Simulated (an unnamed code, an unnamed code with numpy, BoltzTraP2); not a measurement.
# Band extrema and thermoelectric coefficients of Ba2TeSe (invented, alpha-NaFeO2 type), part 2 of 2

How do electrons and holes move in Ba2TeSe (invented, alpha-NaFeO2 type)? Find the band edges, their curvature and the transport coefficients against doping.

unnamed code; DFT PBEsol, scalar-relativistic, plane waves, PAW.

So far, gap on the ground-state mesh (eV): step 2 (a first look on a coarse mesh) 1.72; step 3 (rough relaxation) 1.53; step 4 (relaxing the structure) 1.55; step 5 (tight relaxation) 1.55; step 6 (band mesh and path) 1.55.

## (10) Transport from the interpolated bands

The bands are interpolated by star functions and summed on a fine mesh. With rigid bands and one relaxation time τ, the Seebeck coefficient is free of τ and the conductivities scale with it.

This step: DFT PBEsol, scalar-relativistic, plane waves, PAW (unnamed code with numpy post-processing).

This step gave:

```yaml
hole_density_of_states_mass_at_300_k: 1.17 m_e, all valleys
electron_density_of_states_mass_at_300_k: 0.984 m_e, all valleys; rough where light
gap_used: 1.515 eV
```

Rigid bands, constant relaxation time; rows that the mesh does not resolve are left out; y agrees with x. Transport, by row, the first 40 of 48 rows:

```tsv
T (K)	doping (cm^-3, + holes)	mu - E_VBM (eV)	S x (uV/K)	S z (uV/K)	sigma/tau x (1/(Ω m s))	sigma/tau z (1/(Ω m s))	kappa_e/tau x (W/(m K s))	kappa_e/tau z (W/(m K s))	S² sigma/tau x (W/(m K² s))	S² sigma/tau z (W/(m K² s))	R_H, B along z (cm³/C)	Lorenz number (1e-8 V²/K²)	conductivity mass (m_e)	minority/majority carriers	mean S with tau ~ 1/DOS (uV/K)
300	-1.00e21	1.862	-29.7	-30.5	6.35e19	6.19e19	4.55e14	4.45e14	5.59e10	5.75e10	-0.00546	2.39	0.448	1.60e-33	-15.9
300	-3.00e20	1.674	-65.4	-65	2.06e19	2.01e19	1.40e14	1.37e14	8.78e10	8.49e10	-0.0181	2.27	0.415	8.00e-30	-42
300	-1.00e20	1.587	-119.7	-120.6	7.13e18	6.94e18	4.50e13	4.36e13	1.02e11	1.01e11	-0.0542	2.1	0.399	7.00e-28	-84.9
300	-3.00e19	1.532	-202.8	-204.5	2.20e18	2.12e18	1.29e13	1.24e13	9.06e10	8.87e10	-0.18	1.95	0.389	2.00e-26	-160.3
300	-1.00e19	1.496	-290.8	-292.6	7.41e17	7.11e17	4.18e12	4.03e12	6.27e10	6.09e10	-0.54	1.88	0.385	2.40e-25	-245.3
300	-3.00e18	1.462	-392.1	-394	2.23e17	2.14e17	1.24e12	1.20e12	3.43e10	3.32e10	-1.8	1.86	0.384	2.90e-24	-345.4
300	-1.00e18	1.433	-486.1	-488	7.45e16	7.13e16	4.13e11	3.98e11	1.76e10	1.70e10	-5.4	1.85	0.384	2.70e-23	-439
300	-1.00e17	1.373	-684.2	-686.1	7.45e15	7.14e15	4.12e10	3.97e10	3.49e9	3.36e9	-54	1.85	0.384	2.70e-21	-637
300	1.00e17	0.1489	718	723.4	4.40e15	3.44e15	2.48e10	2.14e10	2.27e9	1.80e9	69.7	1.93	0.691	2.70e-21	651.3
300	1.00e18	0.0891	519.9	525.4	4.40e16	3.43e16	2.48e11	2.14e11	1.19e10	9.47e9	6.96	1.94	0.692	2.70e-23	453.4
300	3.00e18	0.0602	425.8	431.5	1.32e17	1.03e17	7.44e11	6.43e11	2.39e10	1.91e10	2.31	1.94	0.693	2.90e-24	359.7
300	1.00e19	0.0275	324.2	330.4	4.36e17	3.40e17	2.49e12	2.15e12	4.58e10	3.71e10	0.686	1.96	0.698	2.50e-25	259.3
300	3.00e19	-0.0055	235.2	242.9	1.28e18	1.00e18	7.50e12	6.46e12	7.09e10	5.92e10	0.223	2.01	0.711	2.30e-26	173.2
300	1.00e20	-0.0509	149.1	159.5	4.00e18	3.21e18	2.53e13	2.18e13	8.89e10	8.17e10	0.0629	2.15	0.754	1.20e-27	92.2
300	3.00e20	-0.1114	94.4	105.2	1.05e19	9.08e18	7.44e13	6.53e13	9.34e10	1.00e11	0.0179	2.37	0.843	3.80e-29	40.4
300	1.00e21	-0.2118	64.5	64.3	2.96e19	2.84e19	2.21e14	1.97e14	1.23e11	1.17e11	0.00427	2.44	0.966	2.40e-31	14.3
600	-1.00e21	1.856	-59.3	-60.3	6.27e19	6.13e19	8.58e14	8.42e14	2.20e11	2.23e11	-0.00548	2.28	0.453	3.00e-17	-33.8
600	-3.00e20	1.66	-119.1	-119.1	2.02e19	1.97e19	2.52e14	2.46e14	2.87e11	2.80e11	-0.0182	2.08	0.421	4.40e-15	-83.2
600	-1.00e20	1.558	-194.3	-194.7	6.94e18	6.76e18	8.11e13	7.88e13	2.62e11	2.56e11	-0.0544	1.95	0.409	9.60e-14	-150.8
600	-3.00e19	1.479	-289.8	-290.6	2.11e18	2.05e18	2.38e13	2.31e13	1.77e11	1.73e11	-0.181	1.88	0.404	1.50e-12	-242.4
600	-1.00e19	1.417	-381.9	-382.8	7.08e17	6.86e17	7.89e12	7.64e12	1.03e11	1.01e11	-0.543	1.86	0.402	1.50e-11	-333.2
600	-3.00e18	1.353	-484.8	-485.7	2.13e17	2.06e17	2.36e12	2.28e12	5.00e10	4.86e10	-1.81	1.85	0.402	1.70e-10	-435.6
600	-1.00e18	1.296	-579.2	-580.1	7.09e16	6.87e16	7.86e11	7.61e11	2.38e10	2.31e10	-5.43	1.85	0.401	1.50e-9	-529.9
600	-1.00e17	1.176	-777.5	-778.4	7.09e15	6.88e15	7.86e10	7.60e10	4.29e9	4.17e9	-54.3	1.85	0.401	1.50e-7	-728.1
600	1.00e17	0.3655	839.3	848.3	3.60e15	3.03e15	4.80e10	3.91e10	2.53e9	2.18e9	60.5	2.2	0.827	1.50e-7	753
600	1.00e18	0.2463	641	650	3.59e16	3.02e16	4.80e11	3.91e11	1.48e10	1.28e10	6.05	2.21	0.828	1.50e-9	554.7
600	3.00e18	0.1893	546.6	555.6	1.08e17	9.07e16	1.44e12	1.17e12	3.22e10	2.80e10	2.01	2.21	0.828	1.70e-10	460.3
600	1.00e19	0.1262	443.8	452.7	3.58e17	3.02e17	4.80e12	3.90e12	7.05e10	6.18e10	0.601	2.21	0.831	1.50e-11	357.5
600	3.00e19	0.0671	351.9	360.5	1.06e18	9.00e17	1.44e13	1.17e13	1.32e11	1.17e11	0.198	2.22	0.838	1.60e-12	265.6
600	1.00e20	-0.0028	256.9	264.6	3.43e18	2.95e18	4.74e13	3.82e13	2.27e11	2.06e11	0.0571	2.26	0.862	1.20e-13	170.4
600	3.00e20	-0.0783	183.7	187.6	9.60e18	8.49e18	1.38e14	1.09e14	3.24e11	2.99e11	0.0174	2.31	0.916	9.70e-15	95.8
600	1.00e21	-0.1862	127	118.8	2.81e19	2.56e19	4.04e14	3.18e14	4.53e11	3.61e11	0.00456	2.29	1.03	3.60e-16	37.4
900	-1.00e21	1.844	-86.9	-87.9	6.18e19	6.05e19	1.20e15	1.18e15	4.66e11	4.68e11	-0.00549	2.17	0.459	1.30e-11	-52.9
900	-3.00e20	1.636	-160.1	-160.6	1.98e19	1.93e19	3.51e14	3.44e14	5.07e11	4.98e11	-0.0182	1.97	0.431	6.50e-10	-117.7
900	-1.00e20	1.513	-243.3	-243.8	6.75e18	6.58e18	1.14e14	1.12e14	4.00e11	3.91e11	-0.0546	1.88	0.421	9.50e-9	-196.1
900	-3.00e19	1.406	-342.5	-343.1	2.04e18	1.99e18	3.39e13	3.31e13	2.40e11	2.34e11	-0.182	1.84	0.417	1.30e-7	-293.1
900	-1.00e19	1.317	-435.8	-436.5	6.84e17	6.65e17	1.13e13	1.10e13	1.30e11	1.27e11	-0.546	1.83	0.416	1.20e-6	-385.7
900	-3.00e18	1.222	-539.1	-539.7	2.05e17	2.00e17	3.38e12	3.30e12	5.97e10	5.82e10	-1.82	1.83	0.415	1.30e-5	-488.7
900	-1.00e18	1.137	-633.5	-634.2	6.85e16	6.66e16	1.14e12	1.11e12	2.75e10	2.68e10	-5.45	1.85	0.415	1.20e-4	-583.1
900	-1.00e17	0.9588	-819.7	-821.8	6.97e15	6.77e15	2.64e11	2.39e11	4.68e9	4.57e9	-53.2	4.11	0.413	0.012	-776.1
```

Mean of the diagonal. Table of Seebeck coefficient by p-type doping:

```tsv
p-type doping (cm^-3)	300 K (μV/K)	600 K (μV/K)	900 K (μV/K)
1.0e17	720	842	864
1.0e18	522	644	725
3.0e18	428	550	631
1.0e19	326	447	528
3.0e19	238	355	434
1.0e20	153	260	335
3.0e20	98	185	250
1.0e21	64.4	124	171
```

The density of states has structure finer than the step of the table below, so its rows give means over 0.1 eV, whole bins alone (the curve runs from -1.5 to 3 eV). Peaks (eV: height): -1.18: 23.6, -0.84: 12.4.

Table of density of states by energy, zero at the valence-band maximum; means over each step:

```tsv
energy (eV)	density of states (states/eV/cell)
-1.4	3.33
-1.3	6.78
-1.2	15.6
-1.1	7.44
-1.0	7.19
-0.9	9.66
-0.8	9.29
-0.7	6.48
-0.6	6.11
-0.5	6.78
-0.4	5.81
-0.3	2.96
-0.2	1.36
-0.1	0.599
0.0	0.0982
0.1	0
0.2	0
0.3	0
0.4	0
0.5	0
0.6	0
0.7	0
0.8	0
0.9	0
1.0	0
1.1	0
1.2	0
1.3	0
1.4	0
1.5	0.0464
1.6	0.296
1.7	0.475
1.8	0.615
1.9	0.753
2.0	0.899
2.1	1.03
2.2	1.16
2.3	1.29
2.4	1.47
2.5	1.68
2.6	1.74
2.7	1.78
2.8	1.97
2.9	2.29
```

Settings: bands on 18×18×18 points, 3242 star functions (5 a point), sums on 120×120×120; no shift of the gap.

The thermal density-of-states mass of electrons, 0.98 mₑ, agrees with 0.96 mₑ from the curvature and the valley count.

## (11) The same bands in BoltzTraP2

BoltzTraP2 reads the same dense bands, as an independent check.

This step: DFT PBEsol, scalar-relativistic, plane waves, PAW; rigid bands, constant relaxation time (BoltzTraP2 26.3.1).

Run with:

```sh
$ btp2 -vv -n 2 interpolate -m 8 -e -0.1 -E 0.1 boltztrap.boltztrap
$ btp2 -vv -n 2 integrate interpolation.bt2 300:1000:300
```

The job ended after 6.2 s (2 threads of AMD EPYC 9R45, shared host; peak memory 3.8 GiB; 8.1 s of CPU time).

Resolved: 1.6 or more steps of the interpolation mesh to the thermal or Fermi wavevector, and some 400 points in the thermal shell; interpolated between the rows of .condtens and .halltens to the stated doping; y agrees with x. Transport, by row:

```tsv
T (K)	doping (cm^-3, + holes)	mu - E_VBM (eV)	S x (uV/K)	S z (uV/K)	sigma/tau x (1/(Ω m s))	sigma/tau z (1/(Ω m s))	kappa_e/tau x (W/(m K s))	kappa_e/tau z (W/(m K s))	R_H xyz, B along z (cm³/C)	resolved by the mesh
300	-1.00e21	1.862	-29.4	-30.3	6.35e19	6.17e19	4.55e14	4.45e14	-0.00546	yes
300	-3.00e20	1.674	-65.4	-65	2.06e19	2.01e19	1.40e14	1.36e14	-0.0181	yes
300	-1.00e20	1.587	-120	-120.6	7.12e18	6.94e18	4.50e13	4.36e13	-0.0544	yes
300	-3.00e19	1.531	-202.6	-203.9	2.19e18	2.12e18	1.29e13	1.25e13	-0.182	yes
300	-1.00e19	1.496	-289.8	-291.4	7.38e17	7.12e17	4.22e12	4.07e12	-0.545	yes
300	-1.00e18	1.433	-484.8	-486.4	7.43e16	7.15e16	4.15e11	4.01e11	-5.44	yes
300	1.00e18	0.0891	519.7	524.8	4.37e16	3.42e16	2.50e11	2.15e11	6.94	yes
300	1.00e19	0.0274	324.6	330	4.33e17	3.39e17	2.50e12	2.16e12	0.682	yes
300	3.00e19	-0.0057	236.1	242.8	1.28e18	1.00e18	7.50e12	6.48e12	0.221	yes
300	1.00e20	-0.0512	149.6	159.6	4.00e18	3.20e18	2.52e13	2.18e13	0.0625	yes
300	3.00e20	-0.1115	94.5	105.8	1.05e19	9.04e18	7.45e13	6.54e13	0.0179	yes
300	1.00e21	-0.2118	64.4	63.9	2.96e19	2.84e19	2.21e14	1.97e14	0.00428	yes
600	-1.00e21	1.856	-59.1	-60.5	6.27e19	6.12e19	8.59e14	8.42e14	-0.00548	yes
600	-3.00e20	1.66	-119.1	-118.8	2.02e19	1.97e19	2.52e14	2.46e14	-0.0182	yes
600	-1.00e20	1.558	-194.4	-194.5	6.94e18	6.76e18	8.12e13	7.88e13	-0.0545	yes
600	-3.00e19	1.479	-289.8	-290.2	2.11e18	2.05e18	2.39e13	2.31e13	-0.182	yes
600	-1.00e19	1.417	-381.8	-382.3	7.06e17	6.86e17	7.90e12	7.65e12	-0.545	yes
600	-1.00e18	1.295	-579	-579.6	7.08e16	6.87e16	7.87e11	7.61e11	-5.45	yes
600	1.00e18	0.2463	641.3	650.1	3.59e16	3.02e16	4.79e11	3.90e11	6.02	yes
600	1.00e19	0.1261	444.2	452.9	3.58e17	3.01e17	4.79e12	3.90e12	0.598	yes
600	3.00e19	0.067	352.2	360.7	1.06e18	8.98e17	1.43e13	1.16e13	0.197	yes
600	1.00e20	-0.0029	257.3	264.9	3.43e18	2.94e18	4.74e13	3.82e13	0.0569	yes
600	3.00e20	-0.0784	183.8	187.9	9.61e18	8.48e18	1.38e14	1.09e14	0.0174	yes
600	1.00e21	-0.1862	127	118.8	2.82e19	2.55e19	4.04e14	3.17e14	0.00457	yes
900	-1.00e21	1.844	-86.9	-88.1	6.18e19	6.05e19	1.20e15	1.18e15	-0.00549	yes
900	-3.00e20	1.636	-160.1	-160.5	1.98e19	1.93e19	3.51e14	3.45e14	-0.0182	yes
900	-1.00e20	1.513	-243.3	-243.6	6.75e18	6.57e18	1.14e14	1.12e14	-0.0546	yes
900	-3.00e19	1.406	-342.5	-342.9	2.04e18	1.99e18	3.39e13	3.32e13	-0.182	yes
900	-1.00e19	1.317	-435.8	-436.2	6.83e17	6.65e17	1.13e13	1.10e13	-0.546	yes
900	-1.00e18	1.137	-633.5	-633.9	6.84e16	6.66e16	1.13e12	1.11e12	-5.46	yes
900	1.00e18	0.4376	725.8	723.8	3.02e16	2.59e16	6.14e11	4.66e11	5.58	yes
900	1.00e19	0.2584	528.6	526.4	3.02e17	2.58e17	5.83e12	4.36e12	0.557	yes
900	3.00e19	0.1719	435.2	432.8	9.00e17	7.72e17	1.74e13	1.30e13	0.185	yes
900	1.00e20	0.0742	335.9	332.5	2.95e18	2.54e18	5.70e13	4.26e13	0.0544	yes
900	3.00e20	-0.0221	252.2	246.2	8.50e18	7.35e18	1.63e14	1.22e14	0.0174	yes
900	1.00e21	-0.1459	174.9	162.4	2.57e19	2.21e19	4.68e14	3.56e14	0.00487	yes
```

Where its mesh resolves the carriers it lies within 2 µV/K of the own sums, in the mean over directions.

## (12) Transport again, with the gap or the interpolation changed

Another number of star functions tests whether the interpolation has settled.

This step: DFT PBEsol, scalar-relativistic, plane waves, PAW (unnamed code with numpy post-processing).

Numbers from this step:

* electron density-of-states mass at 300 K: 0.985 m_e, all valleys; rough where light

Mean of the diagonal. Table of Seebeck coefficient by n-type doping:

```tsv
n-type doping (cm^-3)	300 K (μV/K)	600 K (μV/K)	900 K (μV/K)
1.0e17	-685	-778	-820
1.0e18	-487	-580	-634
3.0e18	-393	-485	-539
1.0e19	-292	-382	-436
3.0e19	-204	-290	-343
1.0e20	-120	-194	-244
3.0e20	-65.2	-119	-160
1.0e21	-30	-59.7	-87.3
```

Mean of the diagonal. The Seebeck coefficient by p-type doping:

```tsv
p-type doping (cm^-3)	300 K (μV/K)	600 K (μV/K)	900 K (μV/K)
1.0e17	720	842	864
1.0e18	522	644	725
3.0e18	428	550	631
1.0e19	326	447	528
3.0e19	238	355	434
1.0e20	153	260	335
3.0e20	98.1	185	250
1.0e21	64.4	124	171
```

Settings: bands on 18×18×18 points, 7658 star functions (12 a point), sums on 120×120×120; no shift of the gap.

For p-type 1e18 cm⁻³ at 900 K the Seebeck coefficient goes from 725 to 725 µV/K.

## (13) What came out

| Quantity | Value |
| --- | --- |
| gap | 1.515 eV, indirect |
| valence-band maximum | Γ |
| conduction-band minimum | F |
| electron masses (mₑ) | 0.27, 0.282, 1.31 |
| electron valleys | 3 |
| hole masses along [100], from the top branch down (mₑ) | 0.893, 0.216 |
| hole masses along [001], from the top branch down (mₑ) | 0.671, 0.671 |
| Seebeck coefficient at 300 K, n-type 1e19 cm⁻³ (x, y, z) | -291, -291, -293 µV/K |
| Seebeck coefficient at 300 K, p-type 1e19 cm⁻³ (x, y, z) | 324, 324, 330 µV/K |

**Reading.** Ba2TeSe (invented, alpha-NaFeO2 type) has an indirect gap of 1.52 eV at this level, from Γ to F, with conductivity masses of 0.37 mₑ (from the curvature) for electrons and 0.69 mₑ (thermal average) for holes. The conduction valley is strongly anisotropic: its heaviest mass is 4.9 times its lightest. The valence top is 2-fold degenerate, so holes have several branches whose masses depend on direction. At 1e20 cm⁻³ and 300 K the power factor over τ is larger for electrons, by a factor of 1.2; equal relaxation times are assumed, which favours heavy bands. BoltzTraP2 and the finer own interpolation differ by 0 µV/K in the median over 36 shared points, 1 at most. Between 1e17 and 1e18 cm⁻³ the Seebeck coefficient of holes falls by 198 µV/K, the (k/e) ln 10 = 198 µV/K a decade of a non-degenerate gas. The Lorenz number goes from 1.93 there (1.86 for one parabolic band at constant τ) to 2.44 at 1e21 cm⁻³, near the degenerate limit of 2.44, in 1e-8 V²/K². Semilocal functionals usually give gaps that are too small, and light masses that are too light along with them. Spin–orbit coupling is left out, which can shift and split bands of the heavier elements. The structure was built on a prototype and is not known to exist; its stability against other structures was not tested.

[Launcher and loader lines and one remark on files are left out of these logs.]

[Logs are printed without paths, hosts, clocks, repeated set-up lines and the standing remarks that a program may print on its own settings, such as how far it seeks lower states.]

[Hosts, paths, dates, database ids (printed as entryN), source tags and the programs' standing remarks are cut or masked in the printed files.]
